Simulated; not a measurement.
# Effective band structure of Y2Al3Tl3 (Tl on 50 % of the Al sites, one arrangement), part 4 of 4

Wanted: the spectral function A(k,E) of Y2Al3Tl3 (Tl on 50 % of the Al sites, one arrangement) along the parent's path. Spin–orbit coupling is left out of the bands unless a step names it.

DFT, LDA, plane-wave PAW, default files, scalar-relativistic.

So far. Step 3 (Effective bands): The largest force component on a free atom is 0.010 eV/Å, so the atoms are at rest for these settings too. At the Fermi level the DOS is 6.64 states/eV a cell, and on the broadened curves Y 4d holds 37 % of the total there.

The structure was built from a prototype and need not be the compound's stable phase.

### Step 4. Before relaxation (continued)

A(k,E), total over k along the path and E. Zero: Fermi level.

Ten even steps from '_' (0.01 eV⁻¹) to '@' (3.76 eV⁻¹), each cell a mean:
```
==--::--**++####**++======----======::::..::++==**==....--**
##@@====**----==++++::..++##==..==____....__..**##==......--
::--**%%**::------..::::--::++----__________..--==--..____::
__..--::::====::::..::==..__..==::____________..::________..
____--..__==--____::::==______..____________::::..______....
____--..__::----====--::..__..++....________..::..______..--
__::..::::..::====--==....__==::--..______......::______++==
++======##==::____..====++++--__--==..____....--++==__::==__
##++==**++--..____..::--++**::____++==..::--++++==--::**..__
....::::......____________..::..__..**@@@@##++::..**##::____
==::::..........__::____..--..::......::::==........----____
--::______....::..______------..::----::::..__..____::::::..
__..______....::::..__--::__--==::..__::..__....__::..__::--
__..________..______::::______::::..______....______________
____________________..____________..::====::______----..____
____..______..::..--::________..::::--++==::..____::==--::..
____..________--++--::____________::--..::::______..::--==++
______....__::::..________________________..::....____......
______..::::..::::________________....____::..::::..__..----
________....::....::______________..________::....__________
______....::..____....________________________::..__________
________..__________________________________________________
```
Columns: k along the path (Å⁻¹) from 0 to 5.33 (not evenly spaced); rows upwards: E (eV) from -8.7 to 2.68.

Peaks of A(k,E) at the labelled points: for each region the eleven nearest the zero at most, each over 6 % of that point's highest, and the highest may be left out; weight and spread sum the levels within three half widths or 0.3 eV, so near peaks share levels. Peaks of the spectral function:

| point | weight on | E (eV) | A (1/eV) | weight near the peak | rms spread of levels (eV) |
| --- | --- | --- | --- | --- | --- |
| Γ | total | -2.96 | 3.746 | 1.734 | 0.005 |
| Γ | total | -1.52 | 6.206 | 2.913 | 0.004 |
| Γ | total | 1.18 | 0.454 | 0.112 | 0 |
| Γ | total | 2.16 | 3.523 | 2.3 | 0.136 |
| X | total | -8.22 | 1.14 | 0.5 | 0 |
| X | total | -7.16 | 1.212 | 1 | 0.216 |
| X | total | -6.74 | 1.202 | 1 | 0.216 |
| X | total | -2.3 | 1.262 | 0.5 | 0 |
| X | total | -1.48 | 4.62 | 3 | 0.166 |
| X | total | -1.12 | 3.112 | 3.5 | 0.199 |
| X | total | 1.5 | 4.152 | 3 | 0.181 |
| X | total | 1.88 | 3.264 | 4 | 0.316 |
| X | total | 2.3 | 3.715 | 3 | 0.23 |
| M | total | -7.02 | 2.029 | 0.921 | 0 |
| M | total | -6.02 | 2.219 | 1.763 | 0.175 |
| M | total | -5.68 | 2.217 | 1.763 | 0.175 |
| M | total | -3.8 | 2.126 | 0.976 | 0 |
| M | total | -2.96 | 0.664 | 0.266 | 0.005 |
| M | total | -0.4 | 4.125 | 1.919 | 0 |
| M | total | 1.16 | 2.116 | 0.888 | 0 |
| M | total | 1.72 | 1.94 | 0.997 | 0.124 |
| M | total | 2.26 | 1.595 | 1.575 | 0.301 |
| R | total | -5.58 | 2.066 | 0.861 | 0 |
| R | total | -5 | 3.626 | 1.643 | 0.01 |
| R | total | -3.8 | 2.195 | 0.973 | 0 |
| R | total | -2.3 | 6.246 | 2.926 | 0.005 |
| R | total | -1.54 | 0.625 | 0.189 | 0.041 |
| R | total | 1.5 | 0.742 | 0.663 | 0.198 |
| R | total | 1.88 | 0.952 | 0.663 | 0.198 |
| R | total | 2.6 | 1.322 | 0.63 | 0.086 |

The DOS has structure finer than the step of the table below, so its rows give means over 2 eV, whole bins alone (the curve runs from -24.3 to 2.38 eV). Peaks (eV: height): total -22.5: 105, -11.6: 81.3; Tl 5d -11.6: 79.9; Al 3p -2.1: 3.27, -1.4: 4.97, 0.5: 2.35, 1.1: 2.87; Tl 6p -2.7: 2.20, -2.1: 3.42, -1.4: 4.13, 1.1: 2.27; Y 4d -1.4: 4.56, 0.5: 3.05, 1.1: 3.67.

* holds the states left over by the projection beside any projected weight of its own. Table of DOS by E, zero at the Fermi level; means over each step; 7 of 10 lines; values in states/eV/cell:

| E (eV) | total | Tl 5d | Al 3p | Tl 6p | Y 4d | Tl 6s | Al 3s |
| --- | --- | --- | --- | --- | --- | --- | --- |
| -22 | 12.0 | 0.0161 | 0.122 | 0.149 | 0.00414 | 0.0184 | 0.0162 |
| -20 | 0 | 0 | 0 | 0 | 0 | 0 | 0 |
| -18 | 0 | 0 | 0 | 0 | 0 | 0 | 0 |
| -16 | 0 | 0 | 0 | 0 | 0 | 0 | 0 |
| -14 | 0 | 0 | 0 | 0 | 0 | 0 | 0 |
| -12 | 30.0 | 29.4 | 0.109 | 0.124 | 0.162 | 0.105 | 0.0449 |
| -10 | 1.10 | 0.0578 | 0.120 | 0.130 | 0.0178 | 0.488 | 0.0969 |
| -8 | 2.87 | 0.0612 | 0.410 | 0.596 | 0.197 | 1.12 | 0.307 |
| -6 | 4.26 | 0.0993 | 0.644 | 0.756 | 0.476 | 1.29 | 0.803 |
| -4 | 3.98 | 0.0668 | 0.733 | 0.814 | 0.713 | 0.406 | 1.10 |
| -2 | 8.21 | 0.0859 | 2.70 | 2.42 | 2.09 | 0.238 | 0.405 |
| 0 | 6.92 | 0.0711 | 1.79 | 1.46 | 2.39 | 0.465 | 0.515 |

Maxima picked by a test of local sharpness, so broad peaks and shoulders can be missing; peaks within 0.45 eV of a curve's cut are left out. Valence peaks, by row:

| photon energy (eV) | binding energy (eV) | height (% of the maximum within 13 eV) | main shell | its share (%) |
| --- | --- | --- | --- | --- |
| 21.2 | 7.25 | 13.15 | Y 4d | 64.53 |
| 21.2 | 5.15 | 24.93 | Y 4d | 75.74 |
| 21.2 | 4 | 24.98 | Y 4d | 79.43 |
| 21.2 | 2.85 | 28.99 | Y 4d | 75.87 |
| 21.2 | 1.4 | 100 | Y 4d | 87.27 |
| 21.2 | 0.35 | 67.75 | Y 4d | 90.41 |
| 100 | 22.5 | 18.32 | Y 4p | 98.34 |
| 100 | 11.6 | 100 | Tl 5d | 99.84 |
| 1487 | 22.5 | 52.03 | Y 4p | 99.57 |
| 1487 | 11.6 | 100 | Tl 5d | 99.85 |
| 5415 | 22.5 | 42 | Y 4p | 99.32 |
| 5415 | 11.6 | 100 | Tl 5d | 99.85 |

Spectra as before, but with a recipe of its own (widths, and in some runs the light), which changes peak heights and what is resolved: Gaussian 0.3 eV, Lorentzian 0.05 eV plus 0 times the binding energy, unpolarised light, analyser at 54.7°, Fermi edge at 300 K; some photon energies differ too.

Levels are drawn here with a half width of 0.15 eV, so heights of A(k,E) don't compare between steps with other widths.

Side by side:

| quantity | this run | base run | difference |
| --- | --- | --- | --- |
| DOS at the Fermi level (states/eV/cell) | 5.5852 | 6.6357 | -1.05 |

### Step 5. Summary of results

| Item | Value |
| --- | --- |
| least gap of the main run, on its meshes and path | under 0.05 eV or none |
| weight of the stored levels near the edges (6 eV each way at most) held by levels of under half a state | 19 %, in 7.7 levels a point |
| strongest listed peak within 13 eV of the zero, at 1486.7 eV | 11.6 eV binding, mostly Tl 5d |
| strongest listed peak within 13 eV of the zero, at 21.2 eV | 1.2 eV binding, mostly Y 4d |
| Y 4d centre of the filled part | -2.67 eV (2.5 states an atom) |

In Y2Al3Tl3 (Tl on 50 % of the Al sites, one arrangement), 47 % of the unfolded weight of the stored levels near the edges (6 eV each way at most) lies in levels of weight 0.8 or more, which follow one band of the small cell, and 19 % in levels under 0.5; close or degenerate levels can share a band's weight without a visible splitting, and the cell has no clear gap on its mesh. At 21.2 eV the valence spectrum has its highest listed peak within 10.1 eV at 1.2 eV (Y 4d). At 1486.7 eV the valence spectrum has its highest listed peak within 13 eV at 11.6 eV (Tl 5d). The shell named is the one with most of the intensity, cross sections included, not always the one with most states there. Semilocal functionals put filled localised shells such as Tl 5d too near the top of the filled states. Spin–orbit coupling is left out, which matters for the heavy atoms here. Point labels of the unfolded spectra are those of the small cell's ideal zone; band tables of other cells use their own zones, and a strained cell shifts the points a little. In an ordered cell, fractional weights come from the new period, which folds the small cell's bands onto each other and mixes them.

Measured cost of this study's runs, whether or not they are used above (LDA, Y2Al3Tl3, 16 atoms, k-mesh 6×6×6, cutoff 420 eV), all on 4 threads of Arm Neoverse V2, shared host:

| run | runs | wall time |
| --- | --- | --- |
| relaxation of atoms | 1 | 73 s |
| SCF, states at listed k-points, fields at the nuclei and DOS | 2 | 67 to 71 s each |

[Logs are printed without paths, hosts, clocks, repeated set-up lines and the standing remarks that a program may print on its own settings, such as how far it seeks lower states.]

[Hosts, paths, dates, database ids (printed as entryN), source tags and the programs' standing remarks are cut or masked in the printed files.]

[Maps of the electrostatic potential energy from the program leave out the sawtooth potential of an applied field or a dipole correction, so their vacuum need not be flat; work functions include it.]
